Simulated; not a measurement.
# ScCl3 monolayer in a perpendicular field, part 2 of 2

Aim: how the ScCl3 monolayer screens a field along its normal, and what the field does to its bands. A positive field points along +c.

Plane-wave DFT, PBE-D3(BJ), built-in PAW.

So far, gap on the k-mesh (eV): step 2 (relaxation) 3.87.

### 3. Atoms held, field 0

A sawtooth potential applies the field, turning back in the middle of the vacuum. With the dipole correction the typed value is the field outside the slab. The induced dipole is small, so the SCF threshold is tight.

The cell differs from the one that the last finished run ended in (c 37.156 → 20.846 Å).

File input.yaml:

```yaml
crystal:
  lattice:
    - [6.3704087415, 0.0, 0.0]
    - [-3.1852043707, 5.5169358026, 0.0]
    - [0.0, 0.0, 20.8464473604]
  atoms:
    - { symbol: Cl, position: [0.6411926492, 0.0, 0.4317282386] }
    - { symbol: Cl, position: [0.0, 0.6411926492, 0.4317282386] }
    - { symbol: Cl, position: [0.3588073508, 0.3588073508, 0.4317282386] }
    - { symbol: Sc, position: [0.3333333333, 0.6666666667, 0.5] }
    - { symbol: Sc, position: [0.6666666667, 0.3333333333, 0.5] }
    - { symbol: Cl, position: [0.3588073508, 0.0, 0.5682717614] }
    - { symbol: Cl, position: [0.0, 0.3588073508, 0.5682717614] }
    - { symbol: Cl, position: [0.6411926492, 0.6411926492, 0.5682717614] }
kpoints:
  mp_grid: { grid: [12, 12, 1] }
  band_path:
    path: [[0, 0, 0], [0.5, 0, 0], [0.33333333, 0.33333333, 0], [0, 0, 0]]
    npoints: 16
hamiltonian:
  xc: pbe
  dispersion: d3bj
scf:
  occupations: { method: fermi_dirac, width: 0.02585 }
  convergence: { dr2_threshold: 1.0e-10 }
efield:
  axis: 3
  dipole_correction: true
  ramp_position: 0.97
  ramp_width: 0.06
  amplitude: 0
output:
  dos: { projected: true, e_range: [-6, 5] }
  write_potential: true
  write_density: true
  volumetric_format: npy
  elf: true
```

The run is started by

```sh
$ dft run input.yaml --threads 2 --pin off --max-ram 3072MiB --backend cpu --events-out ev --progress --plain --runs-dir out
```

Numbers of over 12 decimals in the logs are rounded to 6 here.

The program printed:

```text
[...]
Crystal: 8 atoms, lattice volume = 732.651 Å³
Basis set: ecut = 420 eV, 14385 PW (Γ)
Bands: 40, of which v1, the nominal top of the filled ones, is band 32 counted from 1 (31 counted from 0)
Symmetry: 6 space group operations
k-points: 19 of 144 (time reversal used)
[...]
SCF iter   1: F=—  HF=-10766.895092 eV  |F-HF|=—  |Δ(HF+E_count)|=         —  Δρ=4.42e-4  dr2=8.26e-4  ethr=1.77e-3  p=0.000 e·Å  D=1.69e-14 V/Å  ΔV_dip=-0.00 eV  dr2_dipole=5.61e-11  V_vac-E_F(+/−)=6.20/6.20 eV  ⟨swp⟩=6.6  Hψ=3225  notcnv=0
efield: sawtooth ramp at fractional position 0.9700 (set: `efield.ramp_position`, or a place that a band, a saddle search or an elastic batch's reference lends), width 0.0600; the density the first Hamiltonian is built on has a dipole p = 0.000 e·Å; the dipole correction subtracts the counter field D = 1.69e-14 V/Å, which shifts the + side's vacuum level by -0.00 eV against the − side's; the planar-averaged density in the ramp window peaks in size at 7.4e-7 e/Å³
[...]
SCF iter   2: F=—  HF=-10766.898229 eV  |F-HF|=—  |Δ(HF+E_count)|=   3.14e-3  Δρ=2.48e-4  dr2=2.37e-4  ethr=1.29e-6  p=-0.000 e·Å  D=-1.21e-6 V/Å  ΔV_dip=0.00 eV  dr2_dipole=1.71e-10  V_vac-E_F(+/−)=6.21/6.21 eV  ⟨swp⟩=3.0  Hψ=1959  notcnv=0  defer=35
[...]
SCF iter  10: F=-10766.898597 eV  HF=-10766.898597 eV  |F-HF|=3.27e-11  |Δ(HF+E_count)|=  1.02e-10  Δρ=3.05e-8  dr2=1.46e-11  ethr=1.00e-12  p=0.000 e·Å  D=1.85e-7 V/Å  ΔV_dip=-0.00 eV  dr2_dipole=2.12e-12  V_vac-E_F(+/−)=6.23/6.23 eV  ⟨swp⟩=6.6  Hψ=2316  notcnv=0
SCF 1 converged in 10 iterations: F = -10766.898597 eV  dr2 = 1.46e-11
[...]
NSCF: frozen V_eff on 49 k-points
efield: sawtooth ramp at fractional position 0.9700 (kept from the solve that this one continues, or follows in the run), width 0.0600; the density the first Hamiltonian is built on has a dipole p = 0.000 e·Å; the dipole correction subtracts the counter field D = 1.85e-7 V/Å, which shifts the + side's vacuum level by -0.00 eV against the − side's; the planar-averaged density in the ramp window peaks in size at 1.3e-7 e/Å³
[...]
SCF converged after 10 iterations
Free energy (F): -10766.898597 eV
[...]
Internal energy: -10766.898597 eV  (E = F + TS)
E sigma→0 (E₀):  -10766.898597 eV
Fermi energy:    -3.445496 eV
Dipole field:    D = -0.000001 V/Å  (p = -0.000003 e·Å, saw-weighted, corrected)
Work function:   Φ+ = 6.2313 eV   Φ− = 6.2313 eV
Levels:          The Fermi level and band energies are counted from a zero that moves with the ramp; work functions are not
[...]
--- Band table (eV; the first three rows and the last of 19) ---
  k-point 0: bands = [... 28 lower, -5.5395, -5.5395, -5.3724, -5.3724, -1.1791, -1.1791, -1.1559, -1.1045, ... 4 higher]
  k-point 1: bands = [... 28 lower, -5.5512, -5.5312, -5.4353, -5.3862, -1.2266, -1.1796, -1.1754, -1.0468, ... 4 higher]
  k-point 2: bands = [... 28 lower, -5.6277, -5.5600, -5.5131, -5.4158, -1.2904, -1.2415, -1.1650, -0.9583, ... 4 higher]
  k-point 18: bands = [... 28 lower, -5.7792, -5.6738, -5.5201, -5.5201, -1.4910, -1.4910, -1.2111, -0.9866, ... 4 higher]
```

Wall time 47 s (2 threads of Arm Neoverse V2, shared host); peak memory 1.3 GiB; 93 s of CPU time.

This step gave:

```
dipole along the normal            : -3.39e-6 e·Å
gap along the path                 : 3.866 eV
smallest direct gap along the path : 3.866 eV
ionisation energy, upper face      : 8.156 eV
electron affinity, upper face      : 4.290 eV
gap, the smaller of path and mesh  : 3.866 eV
```

Running mean over a fixed 2.8 Å (it still follows the layers) of the planar mean; the ramp of the sawtooth is left out. Electron's electrostatic potential energy less the Fermi level against z:

| z (Å) | electron's electrostatic potential energy less the Fermi level (eV) |
| --- | --- |
| 3.0 | 6.23 |
| 3.5 | 6.23 |
| 4.0 | 6.23 |
| 4.5 | 6.23 |
| 5.0 | 6.23 |
| 5.5 | 6.23 |
| 6.0 | 6.21 |
| 6.5 | 6.14 |
| 7.0 | 5.71 |
| 7.5 | 4.23 |
| 8.0 | 2.24 |
| 8.5 | 0.627 |
| 9.0 | -1.12 |
| 9.5 | -2.81 |
| 10.0 | -3.48 |
| 10.5 | -3.56 |
| 11.0 | -3.38 |
| 11.5 | -2.38 |
| 12.0 | -0.536 |
| 12.5 | 1.08 |
| 13.0 | 2.83 |
| 13.5 | 4.80 |
| 14.0 | 5.93 |
| 14.5 | 6.18 |
| 15.0 | 6.22 |
| 15.5 | 6.23 |
| 16.0 | 6.23 |
| 16.5 | 6.23 |
| 17.0 | 6.23 |
| 17.5 | 6.23 |

The density of states has structure finer than the step of the table below, so its rows give means over 0.2 eV, whole bins alone (the curve runs from -6 to 3.51 eV). Peaks (eV: height): -4.59: 41.9, -3.96: 54.5, -3.63: 62.4, -2.20: 31.8, -2.06: 66.6, 2.44: 31.4, 2.71: 36.8.

Density of states against energy, zero at the Fermi level of the run, which the smearing sets inside the gap; means over each step:

| energy (eV) | density of states (states/eV a cell) |
| --- | --- |
| -4.8 | 0 |
| -4.6 | 9.29 |
| -4.4 | 3.34 |
| -4.2 | 8.08 |
| -4.0 | 21.3 |
| -3.8 | 11.6 |
| -3.6 | 20.9 |
| -3.4 | 10.0 |
| -3.2 | 4.94 |
| -3.0 | 9.53 |
| -2.8 | 10.1 |
| -2.6 | 14.7 |
| -2.4 | 15.5 |
| -2.2 | 14.0 |
| -2.0 | 19.9 |
| -1.8 | 4.4e-4 |
| -1.6 | 0 |
| -1.4 | 0 |
| -1.2 | 0 |
| -1.0 | 0 |
| -0.8 | 0 |
| -0.6 | 0 |
| -0.4 | 0 |
| -0.2 | 0 |
| 0.0 | 0 |
| 0.2 | 0 |
| 0.4 | 0 |
| 0.6 | 0 |
| 0.8 | 0 |
| 1.0 | 0 |
| 1.2 | 0 |
| 1.4 | 0 |
| 1.6 | 0 |
| 1.8 | 0 |
| 2.0 | 13.8 |
| 2.2 | 10.8 |
| 2.4 | 12.2 |
| 2.6 | 14.4 |
| 2.8 | 4.56 |
| 3.0 | 0 |

Projected DOS per atom over height of the atomic layer and energy from the Fermi level. Layers: Cl3 Sc2 Cl3 from below.

Values in states/eV, 22 rows by 3 columns, each cell a mean:
```
0.0 0.0 0.0
0.1 1.9 0.1
0.2 6.2 0.2
0.2 4.1 0.2
0.0 0.0 0.0
0.0 0.0 0.0
0.0 0.0 0.0
0.0 0.0 0.0
0.0 0.0 0.0
0.0 0.0 0.0
0.0 0.0 0.0
0.0 0.0 0.0
1.4 0.1 1.4
2.8 0.3 2.8
1.9 0.4 1.9
1.1 0.4 1.1
2.1 1.1 2.1
2.3 0.9 2.3
0.9 0.5 0.9
0.0 0.0 0.0
0.0 0.0 0.0
0.0 0.0 0.0
```
Columns: height of the atomic layer (Å) from 9 to 11.8; rows upwards: energy from the Fermi level (eV) from -5.96 to 3.49.

Electronic bands along the path, in eV, zero at the Fermi level of the run, which the smearing sets inside the gap:

| point | band 29 | band 30 | band 31 | band 32 | band 33 | band 34 | band 35 | band 36 |
| --- | --- | --- | --- | --- | --- | --- | --- | --- |
| Γ | -2.09 | -2.09 | -1.93 | -1.93 | 2.27 | 2.27 | 2.29 | 2.34 |
| halfway | -2.38 | -2.15 | -2.05 | -1.99 | 2.10 | 2.12 | 2.29 | 2.47 |
| M | -2.31 | -2.20 | -2.05 | -1.92 | 1.94 | 2.01 | 2.33 | 2.40 |
| halfway | -2.26 | -2.21 | -2.05 | -2.01 | 1.95 | 1.98 | 2.28 | 2.43 |
| K | -2.33 | -2.23 | -2.07 | -2.07 | 1.95 | 1.95 | 2.23 | 2.46 |
| halfway | -2.22 | -2.19 | -2.05 | -2.05 | 2.07 | 2.08 | 2.29 | 2.46 |
| Γ | -2.09 | -2.09 | -1.93 | -1.93 | 2.27 | 2.27 | 2.29 | 2.34 |

ELF in the ca plane at fractional y = 0.333, with atoms of Cl and Sc within 0.2 Å of it. It is the smooth field of the valence electrons, not physical close to the nuclei.

Values, 9 rows by 16 columns, each cell a mean:
```
0.00 0.00 0.00 0.00 0.00 0.00 0.02 0.05 0.11 0.74 0.76 0.71 0.14 0.00 0.00 0.00
0.00 0.00 0.00 0.00 0.00 0.00 0.02 0.06 0.19 0.40 0.70 0.37 0.04 0.00 0.00 0.00
0.00 0.00 0.00 0.00 0.00 0.00 0.01 0.06 0.52 0.47 0.08 0.02 0.00 0.00 0.00 0.00
0.00 0.00 0.00 0.00 0.00 0.01 0.11 0.20 0.53 0.42 0.04 0.01 0.00 0.00 0.00 0.00
0.00 0.00 0.00 0.00 0.00 0.12 0.62 0.79 0.37 0.07 0.06 0.01 0.00 0.00 0.00 0.00
0.00 0.00 0.00 0.00 0.01 0.26 0.81 0.66 0.68 0.06 0.03 0.01 0.00 0.00 0.00 0.00
0.00 0.00 0.00 0.00 0.01 0.21 0.77 0.82 0.63 0.07 0.10 0.03 0.00 0.00 0.00 0.00
0.00 0.00 0.00 0.00 0.00 0.05 0.35 0.58 0.24 0.50 0.74 0.41 0.04 0.00 0.00 0.00
0.00 0.00 0.00 0.00 0.00 0.00 0.01 0.04 0.13 0.77 0.75 0.71 0.14 0.00 0.00 0.00
```
Columns run along c (16.0 Å, from fractional 0.08 to 0.85 of the cell), rows up along a (6.4 Å). Atoms in or near the plane, at fractional coordinates: Cl at (0.43, 0.36), Sc at (0.50, 0.67), Cl at (0.57, 0.00).

Electrostatic potential energy in the ca plane at fractional y = 0.333, with atoms of Cl and Sc within 0.2 Å of it. With pseudopotentials it is smooth inside the atoms' cores, unlike the true potential.

Ten even steps from '0' (-43 eV) to '9' (3 eV), each cell a mean:
```
99999999999999999999999998300059999999999999
99999999999999999999999888621379999999999999
99999999999999999999988767777899999999999999
99999999999999999999986323688999999999999999
99999999999999999999873000478999999999999999
99999999999999999999862000378999999999999999
99999999999999999999874000478999999999999999
99999999999999999999886434689999999999999999
99999999999999999997677777899999999999999999
99999999999999999972016889999999999999999999
99999999999999999840003899999999999999999999
99999999999999999950004899999999999999999999
99999999999999999973237999999999999999999999
99999999999999999998789999999999999999999999
99999999999999999999999999877899999999999999
99999999999999999999999998621379999999999999
99999999999999999999999998300059999999999999
```
Columns run along c (16.0 Å, from fractional 0.08 to 0.85 of the cell; values clipped at the 3rd and 97th percentile), rows up along a (6.4 Å). Atoms in or near the plane, at fractional coordinates: Cl at (0.43, 0.36), Sc at (0.50, 0.67), Cl at (0.57, 0.00).

Valence density in the ca plane at fractional y = 0.333, with atoms of Cl and Sc within 0.2 Å of it. It is the smooth field of the valence electrons, not physical close to the nuclei.

Ten steps, logarithmic in the rise over the least value, from '0' (0.0 e/Å³) to '9' (7.2 e/Å³), each cell a mean:
```
00000000000000000000000124665653100000000000
00000000000000000000111123566642000000000000
00000000000000000001111233445421000000000000
00000000000000000001124676432210000000000000
00000000000000000000126898521100000000000000
00000000000000000000137999621000000000000000
00000000000000000001126898521000000000000000
00000000000000000012334565311100000000000000
00000000000000000134554322111100000000000000
00000000000000001256665321111000000000000000
00000000000000001366566421000000000000000000
00000000000000001356666421000000000000000000
00000000000000001246665311011000000000000000
00000000000000000124443211222210000000000000
00000000000000000011221112345431000000000000
00000000000000000000000113566642000000000000
00000000000000000000000124665653100000000000
```
Columns run along c (16.0 Å, from fractional 0.08 to 0.85 of the cell), rows up along a (6.4 Å). Atoms in or near the plane, at fractional coordinates: Cl at (0.43, 0.36), Sc at (0.50, 0.67), Cl at (0.57, 0.00).

The gap is 3.87 eV, with the valence edge 8.16 eV and the conduction edge 4.29 eV under the upper vacuum level.

### 4. Single point, field 0.1 V/Å

input.yaml: that of step 3 with these lines changed.

```diff
@@ -30,5 +30,4 @@
   ramp_width: 0.06
-  amplitude: 0
+  amplitude: 0.1
 output:
-  dos: { projected: true, e_range: [-6, 5] }
   write_potential: true
@@ -36,2 +35 @@
   volumetric_format: npy
-  elf: true
```

The program printed:

```text
[...]
Crystal: 8 atoms, lattice volume = 732.651 Å³
Basis set: ecut = 420 eV, 14385 PW (Γ)
Bands: 40, of which v1, the nominal top of the filled ones, is band 32 counted from 1 (31 counted from 0)
Symmetry: 6 space group operations
k-points: 19 of 144 (time reversal used)
[...]
k-point 0: bands = [... 28 lower, -5.5408, -5.5408, -5.3711, -5.3711, -1.1793, -1.1793, -1.1562, -1.1047, ... 4 higher]
  k-point 1: bands = [... 28 lower, -5.5525, -5.5333, -5.4330, -5.3848, -1.2268, -1.1800, -1.1755, -1.0470, ... 4 higher]
  k-point 2: bands = [... 28 lower, -5.6289, -5.5623, -5.5106, -5.4143, -1.2906, -1.2417, -1.1652, -0.9585, ... 4 higher]
  k-point 18: bands = [... 28 lower, -5.7806, -5.6735, -5.5185, -5.5185, -1.4912, -1.4912, -1.2113, -0.9867, ... 4 higher]
[key lines of the parts left out:]
SCF converged after 11 iterations
Free energy (F): -10766.902467 eV
Fermi energy:    -3.445020 eV
Dipole field:    D = 0.019120 V/Å  (p = 0.077416 e·Å, saw-weighted, corrected)
```

It took 48 s on 2 threads; peak memory 1.1 GiB; 95 s of CPU time.

The dipole is 0.0774 e·Å, and the gap 3.865 eV.

### 5. Atoms held, field -0.1 V/Å

input.yaml: that of step 4 with these lines changed.

```diff
@@ -30,3 +30,3 @@
   ramp_width: 0.06
-  amplitude: 0.1
+  amplitude: -0.1
 output:
```

The program printed:

```text
[...]
Crystal: 8 atoms, lattice volume = 732.651 Å³
Basis set: ecut = 420 eV, 14385 PW (Γ)
Bands: 40, of which v1, the nominal top of the filled ones, is band 32 counted from 1 (31 counted from 0)
Symmetry: 6 space group operations
k-points: 19 of 144 (time reversal used)
[...]
k-point 0: bands = [... 28 lower, -5.5408, -5.5408, -5.3711, -5.3711, -1.1793, -1.1793, -1.1562, -1.1047, ... 4 higher]
  k-point 1: bands = [... 28 lower, -5.5525, -5.5333, -5.4330, -5.3848, -1.2268, -1.1800, -1.1755, -1.0470, ... 4 higher]
  k-point 2: bands = [... 28 lower, -5.6289, -5.5623, -5.5106, -5.4143, -1.2906, -1.2417, -1.1652, -0.9585, ... 4 higher]
  k-point 18: bands = [... 28 lower, -5.7806, -5.6735, -5.5185, -5.5185, -1.4912, -1.4912, -1.2113, -0.9867, ... 4 higher]
[key lines of the parts left out:]
SCF converged after 11 iterations
Free energy (F): -10766.902467 eV
Fermi energy:    -3.445020 eV
Dipole field:    D = -0.019120 V/Å  (p = -0.077415 e·Å, saw-weighted, corrected)
```

The job ended after 48 s (2 threads; peak memory 1.1 GiB).

The dipole is -0.0774 e·Å, and the gap 3.865 eV.

### 6. Response, atoms held

This step: plane-wave DFT, PBE-D3(BJ), built-in PAW; response to a field along the normal, atoms held.

The dipoles give the slope, and the difference of two potentials shows where the field is screened.

Numbers from this step:

```yaml
equivalent_conductor_thickness_p_eps_0ae: 3.986 Å
distance_between_the_outer_atoms: 2.846 Å
```

Table of dipole of the cell by applied field:

| applied field (V/Å) | dipole of the cell (e·Å) |
| --- | --- |
| -0.1000 | -0.0774 |
| 0.0000 | -3.4e-6 |
| 0.1000 | 0.0774 |

Local field over the applied field, running mean. From the potentials at -0.1 and 0.1 V/Å; running mean over 2.5 Å. Local field over applied field against z:

| z (Å) | local field over applied field |
| --- | --- |
| 4.5 | 1.000 |
| 5.0 | 0.999 |
| 5.5 | 0.996 |
| 6.0 | 0.986 |
| 6.5 | 0.956 |
| 7.0 | 0.880 |
| 7.5 | 0.746 |
| 8.0 | 0.581 |
| 8.5 | 0.420 |
| 9.0 | 0.297 |
| 9.5 | 0.228 |
| 10.0 | 0.203 |
| 10.5 | 0.198 |
| 11.0 | 0.208 |
| 11.5 | 0.243 |
| 12.0 | 0.329 |
| 12.5 | 0.467 |
| 13.0 | 0.633 |
| 13.5 | 0.792 |
| 14.0 | 0.910 |
| 14.5 | 0.969 |
| 15.0 | 0.990 |
| 15.5 | 0.997 |
| 16.0 | 0.999 |
| 16.5 | 1.000 |

Electrons, planar mean, per unit field. The induced electron density by z:

| z (Å) | induced electron density (e/Å³ per V/Å) |
| --- | --- |
| 4.5 | 8.7e-7 |
| 5.0 | 3.6e-6 |
| 5.5 | 1.4e-5 |
| 6.0 | 5.3e-5 |
| 6.5 | 1.9e-4 |
| 7.0 | 6.1e-4 |
| 7.5 | 0.00170 |
| 8.0 | 0.00340 |
| 8.5 | 0.00277 |
| 9.0 | 9.0e-4 |
| 9.5 | -5.3e-4 |
| 10.0 | -0.00116 |
| 10.5 | 1.9e-4 |
| 11.0 | 0.00140 |
| 11.5 | 1.5e-5 |
| 12.0 | -0.00139 |
| 12.5 | -0.00337 |
| 13.0 | -0.00292 |
| 13.5 | -0.00126 |
| 14.0 | -4.3e-4 |
| 14.5 | -1.3e-4 |
| 15.0 | -3.6e-5 |
| 15.5 | -9.2e-6 |
| 16.0 | -2.3e-6 |
| 16.5 | -5.7e-7 |

The smaller of the gaps on the path and on the k-mesh, counted as 0 under 0.03 eV; in a wide-gap layer a fall can come from a state in the tilted vacuum. The gap stays at 3.86 eV for applied field from -0.1 to 0.1 V/Å.

By hand: between -0.1 and 0.1 V/Å the dipole changes by 0.1548 e·Å, a slope of 0.7742 e·Å²/V. A perfect conductor of thickness t has p = ε₀AEt, so t = 180.95 × 0.7742 / 35.145 = 3.99 Å (e/ε₀ = 180.95 V·Å, A in Å²).

The induced dipole is that of a conductor 3.99 Å thick.

### 7. Summary of results

```yaml
gap_without_field: 3.87 eV
ionisation_energy_upper_face: 8.16 eV
electron_affinity_upper_face: 4.29 eV
equivalent_conductor_thickness_atoms_held: 3.99 Å
```

**Reading.** The induced dipole equals that of a perfect conductor 3.99 Å thick, while the outer atoms lie 2.85 Å apart; an out-of-plane ε follows only once a thickness t is chosen, by 1 − 1/ε = 3.99 Å / t. The gap stays within 0.01 eV of 3.87 eV over the fields run, up to 0.1 V/Å in size. Semilocal functionals give gaps that are too small, and excitons are not included.

[Logs are printed without paths, hosts, clocks, repeated set-up lines and the standing remarks that a program may print on its own settings, such as how far it seeks lower states.]

[Hosts, paths, dates, database ids (printed as entryN), source tags and the programs' standing remarks are cut or masked in the printed files.]

[Maps of the electrostatic potential energy from the program leave out the sawtooth potential of an applied field or a dipole correction, so their vacuum need not be flat; planar profiles and work functions include it.]
